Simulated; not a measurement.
# Calculated records

```cif
data_mnbr2
_symmetry_space_group_name_H-M 'P 1'
_symmetry_Int_Tables_number 1
_cell_length_a 3.8198
_cell_length_b 3.8198
_cell_length_c 27.2707
_cell_angle_alpha 90.000
_cell_angle_beta 90.000
_cell_angle_gamma 120.000
_cell_volume 344.59
loop_
_atom_site_label
_atom_site_type_symbol
_atom_site_fract_x
_atom_site_fract_y
_atom_site_fract_z
_atom_site_occupancy
Br1 Br 0.66667 0.33333 0.33002 1
Mn2 Mn 0.00000 0.00000 0.38593 1
Br3 Br 0.33333 0.66667 0.44161 1
Br4 Br 0.66667 0.33333 0.55839 1
Mn5 Mn 0.00000 0.00000 0.61407 1
Br6 Br 0.33333 0.66667 0.66998 1
_calc_subject '1T-MnBr2 bilayer (AA) in a perpendicular field'
_calc_method 'plane-wave DFT, PBE-D3(BJ), built-in PAW (and 2 further levels or steps)'
_calc_program 'unnamed code'
_calc_settings_of_one_run 'cutoff 420 eV, 18×18×1 k-mesh, smearing width 0.05 eV, collinear spin, 2 layers, stack 1T-MnBr2 bilayer (AA), PAW set soft 2, starting moments 0.11 4.41 0.11 -0.11 -4.41 -0.11 μB'
_calc_cost '11 runs, 15 min in all on 4 threads of Arm Neoverse V1, shared host (the runs of this entry)'
_calc_notes 'The run is spin-polarised, with a total moment of 0.00 μB a cell (absolute 9.98). The program’s warnings: xc potential rough in thin density. Semilocal functionals give gaps that are too small, and excitons are not included. Spin-orbit coupling is left out.'
_calc_gap_without_field '1.46 eV'
_calc_ionisation_energy_upper_face '5.89 eV'
_calc_electron_affinity_upper_face '4.44 eV'
_calc_equivalent_conductor_thickness_atoms_held '9.23 Å'
_calc_equivalent_conductor_thickness_atoms_relaxed '9.73 Å'
```

[Logs are printed without paths, hosts, clocks, repeated set-up lines and the standing remarks that a program may print on its own settings, such as how far it seeks lower states.]

[Hosts, paths, dates, database ids (printed as entryN), source tags and the programs' standing remarks are cut or masked in the printed files.]

[Maps of the electrostatic potential energy from the program leave out the sawtooth potential of an applied field or a dipole correction, so their vacuum need not be flat; planar profiles and work functions include it.]
